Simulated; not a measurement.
## Quasiparticle gap of SnS2 (2H monolayer)

Aim: the quasiparticle gap of SnS2 (2H monolayer), starting from PBE.

Method: PBE, then G0W0 on it, plane waves, PAW.

Most raw output is cut from this account.

In doubt: masses and optical values from hybrid runs of this build are listed as unsure (in some of the runs), which bears on the screening that GW takes from such a start.

## Step 1: Set-up

The cell holds 3 atoms: 1 Sn and 2 S. Its edges and angles: a = 3.240 Å, b = 3.240 Å, c = 33.500 Å, α = 90.0°, β = 90.0°, γ = 120.0°. Vacuum lies along c.

The start is a generated structure, not a measured one. The Coulomb interaction is cut off across the vacuum.

## Step 2: Relaxing the structure

The structure is relaxed first.

This step: DFT, PBE, plane waves, PAW; PAW set soft_1.

input.yaml

```yaml
crystal:
  lattice:
    - [3.23988938, 0.0, 0.0]
    - [-1.61994469, 2.8058265085, 0.0]
    - [0.0, 0.0, 33.5]
  atoms:
    - { symbol: Sn, position: [0.3333333333, 0.6666666667, 0.5] }
    - { symbol: S, position: [0.6666666667, 0.3333333333, 0.547214277] }
    - { symbol: S, position: [0.6666666667, 0.3333333333, 0.452785723] }
  periodic: [true, true, false]
kpoints:
  mp_grid: { grid: [9, 9, 1] }
hamiltonian:
  xc: pbe
  pseudopotentials: { kind: paw, paw: { folder: soft_1 } }
scf:
  occupations: { method: fermi_dirac, width: 0.02 }
relax:
  f_tol: 0.01
  max_steps: 100
  cell: {}
```

Run with:

```console
$ dft run input.yaml --threads 4 --pin off --max-ram 17510MiB --backend cpu --events-out ev --progress --plain --runs-dir out
```

It took 15 s on 4 threads of Arm Neoverse V1, shared host; peak memory 0.57 GiB.

Step by step:

| step | energy less that of the first step (eV) | largest force component (eV/Å) | volume (Å³) |
| --- | --- | --- | --- |
| 1 | 0.0000 | 1.7702 | 304.53 |
| 2 | -0.9249 | 0.0224 | 334.93 |
| 3 | -1.1592 | 1.0916 | 366.86 |
| 4 | -1.2458 | 0.1397 | 374.27 |
| 5 | -1.2496 | 0.0244 | 378.63 |
| 6 | -1.2496 | 0.0004 | 378.54 |
| 7* | -1.2540 | 0.0003 | 378.54 |
| 8 | -1.2540 | 0.0001 | 379.01 |
| 9* | -1.2541 | 0.0001 | 379.01 |

Relaxation steps marked * repeat the geometry before them on a plane-wave basis chosen anew for their cell, so energy and pressure can jump there.

The run keeps the 12 symmetry operations that it works with, so distortions that break them were not tested.

| cell as run | before | after | change |
| --- | --- | --- | --- |
| a (Å) | 3.240 | 3.614 | +11.6 % |
| b (Å) | 3.240 | 3.614 | +11.6 % |

The atoms that moved most (Å, along periodic axes as changes of fractional coordinates times the final cell, across vacuum about the mean position):

| atom | dx | dy | dz | length |
| --- | --- | --- | --- | --- |
| S2 | 0.000 | 0.000 | 0.034 | 0.034 |
| S3 | 0.000 | 0.000 | -0.034 | 0.034 |

The relaxed structure:

```xyz
3
Lattice="3.6144 0.0000 0.0000 -1.8072 3.1302 0.0000 0.0000 0.0000 33.5000" Properties=species:S:1:pos:R:3
Sn    0.0000    2.0868   16.7500
S     1.8072    1.0434   18.3658
S     1.8072    1.0434   15.1342
```

## Step 3: Bands along the symmetry lines

Levels along a band path and on the mesh show where this functional puts the band edges.

The cell differs from the one that the last finished run ended in (c 33.500 → 29.700 Å).

input.yaml

```yaml
crystal:
  lattice:
    - [3.614401902, 0.0, 0.0]
    - [-1.807200951, 3.1301638666, 0.0]
    - [0.0, 0.0, 29.7]
  atoms:
    - { symbol: Sn, position: [0.3333333333, 0.6666666667, 0.5] }
    - { symbol: S, position: [0.6666666667, 0.3333333333, 0.5544052191] }
    - { symbol: S, position: [0.6666666667, 0.3333333333, 0.4455947809] }
  periodic: [true, true, false]
kpoints:
  mp_grid: { grid: [6, 6, 1] }
  band_path:
    path:
      - [0, 0, 0]
      - [0.5, 0, 0]
      - [0.3333333333333, 0.3333333333333, 0]
      - [0, 0, 0]
    npoints: 10
hamiltonian:
  xc: pbe
  pseudopotentials: { kind: paw, paw: { folder: soft_1 } }
scf:
  occupations: { method: fermi_dirac, width: 0.02 }
  n_extra_bands: 5
output:
  eigenvalues: true
  forces: true
  stress: true
  write_density: true
  write_potential: true
  elf: true
  volumetric_format: npy
```

Elapsed: 3.8 s, on 4 threads; peak memory 0.54 GiB.

This step gave:

```yaml
filled_bands: 13
gap: 0.7794 eV
valence_top_at: Γ
conduction_bottom_at: M
least_direct_gap: 1.065 eV
cell_height: 29.70 Å
thickness_between_outer_atoms: 3.232 Å
ionisation_potential_top_face: 6.420 eV
electron_affinity_top_face: 5.640 eV
```

Over mesh and path the gap is 0.779 eV, from k = Γ to k = (0.500, 0.000, 0.000). The least direct gap found is 1.065 eV, at k = (0.500, 0.000, 0.000).

The electronic bands at the labelled points (eV, zero at the top of the highest nominally filled band):

| point | band 10 | band 11 | band 12 | band 13 | band 14 | band 15 | band 16 | band 17 |
| --- | --- | --- | --- | --- | --- | --- | --- | --- |
| Γ | -0.77 | -0.77 | 0.00 | 0.00 | 1.09 | 4.57 | 5.04 | 5.04 |
| halfway | -2.34 | -1.60 | -0.81 | -0.33 | 1.77 | 3.62 | 5.65 | 5.73 |
| M | -3.62 | -2.22 | -0.62 | -0.29 | 0.78 | 2.81 | 4.82 | 5.70 |
| halfway | -3.74 | -3.03 | -1.42 | -0.22 | 1.32 | 3.24 | 5.72 | 5.85 |
| K | -3.52 | -3.13 | -2.15 | -0.15 | 1.62 | 2.96 | 6.69 | 6.95 |
| halfway | -2.59 | -2.40 | -0.82 | -0.60 | 2.04 | 3.99 | 5.02 | 6.14 |
| Γ | -0.77 | -0.77 | 0.00 | 0.00 | 1.09 | 4.57 | 5.04 | 5.04 |

ELF in the ca plane at fractional y = 0.333, with atoms of S within 0.2 Å of it. It is the smooth field of the valence electrons, not physical close to the nuclei.

Ten even steps from '0' (0.00) to '9' (0.93), each cell a mean:
```
00000000000000136888887422588888752100000000
00000000000001368997688412686689974200000000
00000000000002479993048412671069985310000000
00000000000001468995258412673279985210000000
00000000000001257998888422688899863100000000
00000000000000024677775322467776531000000000
00000000000000000112233222233221000000000000
00000000000000000000122222221100000000000000
00000000000000001345554222345543210000000000
```
Columns run along c (16.0 Å, from fractional 0.20 to 0.74 of the cell), rows up along a (3.6 Å). Atoms in or near the plane, at fractional coordinates: S at (0.55, 0.67), S at (0.45, 0.67).

Electrostatic potential energy in the ca plane at fractional y = 0.333, with atoms of S within 0.2 Å of it. With pseudopotentials it is smooth inside the atoms' cores, unlike the true potential.

Ten even steps from '0' (-44 eV) to '9' (0 eV), each cell a mean:
```
99999999999999999986678888886679999999999999
99999999999999999851026888840027999999999999
99999999999999999720104898710105999999999999
99999999999999999830005898720006999999999999
99999999999999999963247888863258999999999999
99999999999999999998888877888889999999999999
99999999999999999999988766789999999999999999
99999999999999999999988656789999999999999999
99999999999999999999988777888999999999999999
```
Columns run along c (16.0 Å, from fractional 0.20 to 0.74 of the cell; values clipped at the 3rd and 97th percentile), rows up along a (3.6 Å). Atoms in or near the plane, at fractional coordinates: S at (0.55, 0.67), S at (0.45, 0.67).

## Step 4: The quasiparticle correction

G0W0 replaces the xc potential by a self-energy built once from the orbitals of the start. Levels are corrected in the window of bands that the input names, at points of the mesh.

This step: G0W0 on PBE, plane waves, PAW; PAW set soft_1.

input.yaml, the sections that differ from step 3:

```yaml
kpoints:
  mp_grid: { grid: [6, 6, 1] }
scf:
  occupations: { method: fixed }
  convergence: { dr2_threshold: 1.0e-10 }
gw:
  n_empty_bands: 651
  ecut_chi: 90.0
  qp_bands: [v2, c2]
  qp_kpoints: band_edges
  screening: { model: contour_deformation }
# crystal, hamiltonian: as in step 3
# output: removed
```

Wall time 10 min (4 threads); peak memory 7.5 GiB; 40 min of CPU time.

This step gave:

| Quantity | Value |
| --- | --- |
| bands summed | 664 |
| plane waves in the screening matrix | 639 |
| q-points in the mesh | 36 |
| G0W0 gap over the corrected points | 1.963 eV |
| k of the valence top | 0, 0, 0 |
| k of the conduction bottom | 0, -0.5, 0 |
| starting gap on the mesh | 0.7794 eV |
| Z at the valence top | 0.7086 |
| Z at the conduction bottom | 0.7382 |
| least direct G0W0 gap over the corrected points | 2.234 eV |

Over all 7 irreducible mesh points the G0W0 gap is 1.963 eV, from k = Γ to k = (0.000, -0.500, 0.000). The PBE gap of this run on the mesh is 0.779 eV. The two states that bound the G0W0 gap lie that far apart at the start, so the correction of the gap is 1.963 − 0.779 = +1.184 eV.

Labels follow the order of the start: v1 is the top filled band, c1 the lowest empty one; levels that stay degenerate share a row, the window can cut a multiplet, doubted levels are not marked in this list, bands outside the window were not corrected, and the list may be a part of the corrected levels. The levels before and after the correction (eV, zero at the valence-band top of each column):

|  | conduction bottom | valence top |
| --- | --- | --- |
| Kohn-Sham | 0.78 | 0.00 |
| G0W0 | 1.96 | 0.00 |

|  | level | occupation | energy (eV) |
| --- | --- | --- | --- |
| Kohn-Sham | Γ v2-v1 | 2 | 0.000 |
| Kohn-Sham | Γ c1 | 0 | 1.095 |
| Kohn-Sham | Γ c2 | 0 | 4.574 |
| Kohn-Sham | (0 -0.5 0) v2 | 2 | -0.619 |
| Kohn-Sham | (0 -0.5 0) v1 | 2 | -0.286 |
| Kohn-Sham | (0 -0.5 0) c1 | 0 | 0.779 |
| Kohn-Sham | (0 -0.5 0) c2 | 0 | 2.810 |
| G0W0 | Γ v2-v1 | 2 | 0.000 |
| G0W0 | Γ c1 | 0 | 2.234 |
| G0W0 | Γ c2 | 0 | 5.678 |
| G0W0 | (0 -0.5 0) v2 | 2 | -0.649 |
| G0W0 | (0 -0.5 0) v1 | 2 | -0.408 |
| G0W0 | (0 -0.5 0) c1 | 0 | 1.963 |
| G0W0 | (0 -0.5 0) c2 | 0 | 3.861 |

The parts of the quasiparticle energy for the two states that bound the G0W0 gap, in eV on the run's own scale (QP = start + Σx + Σc − Vxc, with Σc at the quasiparticle energy):

| edge | k | band | start | Σx | Σc | Vxc | Z | QP |
| --- | --- | --- | --- | --- | --- | --- | --- | --- |
| valence top | Γ | 12 | −6.420 | −17.993 | 1.628 | −15.783 | 0.709 | −7.002 |
| conduction bottom | (0.000, -0.500, 0.000) | 14 | −5.640 | −10.856 | −2.864 | −14.321 | 0.738 | −5.040 |

## Step 5: Spin-orbit coupling

This run has two-component orbitals with spin-orbit coupling.

This step: DFT, PBE with spin-orbit coupling, plane waves, PAW; PAW set soft_1.

input.yaml

```yaml
crystal:
  lattice:
    - [3.614401902, 0.0, 0.0]
    - [-1.807200951, 3.1301638666, 0.0]
    - [0.0, 0.0, 29.7]
  atoms:
    - { symbol: Sn, position: [0.3333333333, 0.6666666667, 0.5] }
    - { symbol: S, position: [0.6666666667, 0.3333333333, 0.5544052191] }
    - { symbol: S, position: [0.6666666667, 0.3333333333, 0.4455947809] }
  periodic: [true, true, false]
kpoints:
  mp_grid: { grid: [9, 9, 1] }
  band_path:
    path:
      - [0, 0, 0]
      - [0.5, 0, 0]
      - [0.3333333333333, 0.3333333333333, 0]
      - [0, 0, 0]
    npoints: 10
hamiltonian:
  xc: pbe
  pseudopotentials: { kind: paw_fr, paw: { folder: soft_1 } }
scf:
  occupations: { method: fermi_dirac, width: 0.02 }
  n_extra_bands: 10
magnetization:
  noncollinear: true
  spin_orbit: true
output:
  eigenvalues: true
  forces: true
  stress: true
  write_density: true
  write_potential: true
  elf: true
  volumetric_format: npy
```

Wall time 32 s (4 threads); peak memory 1.2 GiB.

This step gave:

```
filled bands                    : 26
gap                             : 0.7519 eV
valence top at                  : Γ
conduction bottom at            : M
least direct gap                : 1.068 eV
cell height                     : 29.70 Å
thickness between outer atoms   : 3.232 Å
ionisation potential (top face) : 6.390 eV
electron affinity (top face)    : 5.638 eV
```

Over mesh and path the gap is 0.752 eV, from k = Γ to k = (0.500, 0.000, 0.000). The least direct gap found is 1.068 eV, at k = Γ. On the 9×9×1 mesh alone the same run gives 0.823 eV, so that mesh misses an edge of PBE+SOC: 0.823 − 0.752 = +0.071 eV. PBE+SOC against PBE: 0.752 − 0.779 = −0.027 eV. The runs also differ in mesh (6×6×1 and 9×9×1), so how much of this comes from spin-orbit coupling alone is not known. The program's warnings for this run: xc potential rough in thin density.

## Step 6: Side by side

Each gap is the least one over the points named; times are wall times on shared hosts, not benchmarks. A G0W0 time includes the run's own self-consistent start. Rows marked * are further runs, not shown as steps, whose inputs differ from the G0W0 step on the same start in the columns given; solver thresholds can differ too. Symmetry makes (0.500, 0.000, 0.000) and (0.000, -0.500, 0.000) one point.

| level | mesh | files, cutoff | bands summed, screening | points | gap (eV) | valence top | conduction bottom | least direct gap (eV) | time |
| --- | --- | --- | --- | --- | --- | --- | --- | --- | --- |
| PBE | 6×6×1 | soft_1 PAW, 420 eV | - | mesh and path | 0.779 | Γ | (0.500, 0.000, 0.000) | 1.065 | 3.8 s |
| PBE+SOC | 9×9×1 | soft_1 PAW, 420 eV | - | mesh and path | 0.752 | Γ | (0.500, 0.000, 0.000) | 1.068 | 32 s |
| G0W0@PBE* | 6×6×1 | soft_1 PAW, 420 eV | 120, 27 eV | all 7 irreducible mesh points | 1.941 | Γ | (0.000, -0.500, 0.000) | 2.188 | 25 s |
| G0W0@PBE* | 6×6×1 | soft_1 PAW, 420 eV | 315, 54 eV | all 7 irreducible mesh points | 1.931 | Γ | (0.000, -0.500, 0.000) | 2.199 | 2 min |
| G0W0@PBE | 6×6×1 | soft_1 PAW, 420 eV | 664, 90 eV | all 7 irreducible mesh points | 1.963 | Γ | (0.000, -0.500, 0.000) | 2.234 | 10 min |
| G0W0@PBE* | 9×9×1 | soft_1 PAW, 420 eV | 315, 54 eV | all 12 irreducible mesh points | 2.088 | Γ | (0.000, 0.444, 0.000) | 2.268 | 6.4 min |
| G0W0@PBE* | 3×3×1 | soft_1 PAW, 420 eV | 315, 54 eV | all 3 irreducible mesh points | 1.742 | Γ | Γ | 1.742 | 30 s |

## Step 7: Summary of results

```
PBE gap over mesh and path                      : 0.779 eV, from k = Γ to k = (0.500, 0.000, 0.000)
G0W0@PBE gap over all 7 irreducible mesh points : 1.963 eV, from k = Γ to k = (0.000, -0.500, 0.000)
PBE+SOC gap over mesh and path                  : 0.752 eV
GW settings                                     : 6×6×1 mesh, 651 empty bands, screening to 90 eV, PAW set soft_1 files
known limits                                    : finite bands, screening cutoff and k mesh; no spin-orbit coupling in G0W0; screening cutoff under 40 eV in some runs; crude mesh
```

What this shows: Over all 7 irreducible mesh points the G0W0 gap is 1.963 eV, from k = Γ to k = (0.000, -0.500, 0.000). The PBE gap of this run on the mesh is 0.779 eV. The two states that bound the G0W0 gap lie that far apart at the start, so the correction of the gap is 1.963 − 0.779 = +1.184 eV. The valence state moves by −7.002 − (−6.420) = −0.582 eV and the conduction state by −5.040 − (−5.640) = +0.600 eV, on the run's own scale; with 120 bands the edge states move by −0.052 and +1.109 eV, so the split between the edges depends on the bands and cutoff. Both edges that PBE shows over mesh and path lie at k points where levels were corrected. Levels at other points were not corrected, so a lower G0W0 gap elsewhere in the zone is not ruled out. From 120 bands and 27 eV to 664 bands and 90 eV the gap moves by 1.963 − 1.941 = +0.022 eV (rung by rung 1.941, 1.931, 1.963 eV); bands and screening cutoff rise together, so their parts are not told apart. The gap turns back along the series (1.941, 1.931, 1.963 eV), so no line is drawn and the limit is not known. With the 9×9×1 mesh in place of the 6×6×1 mesh and all else as in the G0W0@PBE row with 315 bands, the gap differs by 2.088 − 1.931 = +0.157 eV, and that of the start by 0.853 − 0.779 = +0.074 eV; an edge lies at another k point, so this need not be the shift of one pair of states. With the 3×3×1 mesh in place of the 6×6×1 mesh and all else as in the G0W0@PBE row with 315 bands, the gap differs by 1.742 − 1.931 = −0.189 eV, and that of the start by 1.038 − 0.779 = +0.259 eV; an edge lies at another k point, so this need not be the shift of one pair of states. G0W0 on other starts in this series, not shown as steps and not all at these settings: 2.405 eV on HSE06 (6×6×1, soft_1 PAW, 315 bands, 54 eV). PBE+SOC against PBE: 0.752 − 0.779 = −0.027 eV. The runs also differ in mesh (6×6×1 and 9×9×1), so how much of this comes from spin-orbit coupling alone is not known. What spin-orbit coupling does to the G0W0 levels was not computed, so no sum with the G0W0 gap is formed. The G0W0 runs are scalar-relativistic. G0W0 is shown with one set of atomic data (soft_1 PAW), so the error from the files is not known here. A screening cutoff under 40 eV is crude: G0W0@PBE with 120 bands at 27 eV. The 3×3×1 mesh is crude for this cell: the images of its supercell lie only 11 Å apart. Failed or unusable runs on PBE in this series, left out of the table: G0W0@PBE (6×6×1 mesh, soft_1 PAW files, 420 eV, 1196 empty bands) reached its time limit after 25 min.

[Paths, hosts, dates, memory and timing lines, banners, echoed tables and standing remarks are left out of the program output.]

[Logs are printed without paths, hosts, clocks, repeated set-up lines and the standing remarks that a program may print on its own settings, such as how far it seeks lower states.]

[Runs of the session that timed out or met a known fault of the program may be left out.]

[Cells called generated may have been cut or substituted from an entry of the Crystallography Open Database or the Materials Project.]

[Hosts, paths, dates, database ids (printed as entryN), source tags and the programs' standing remarks are cut or masked in the printed files.]
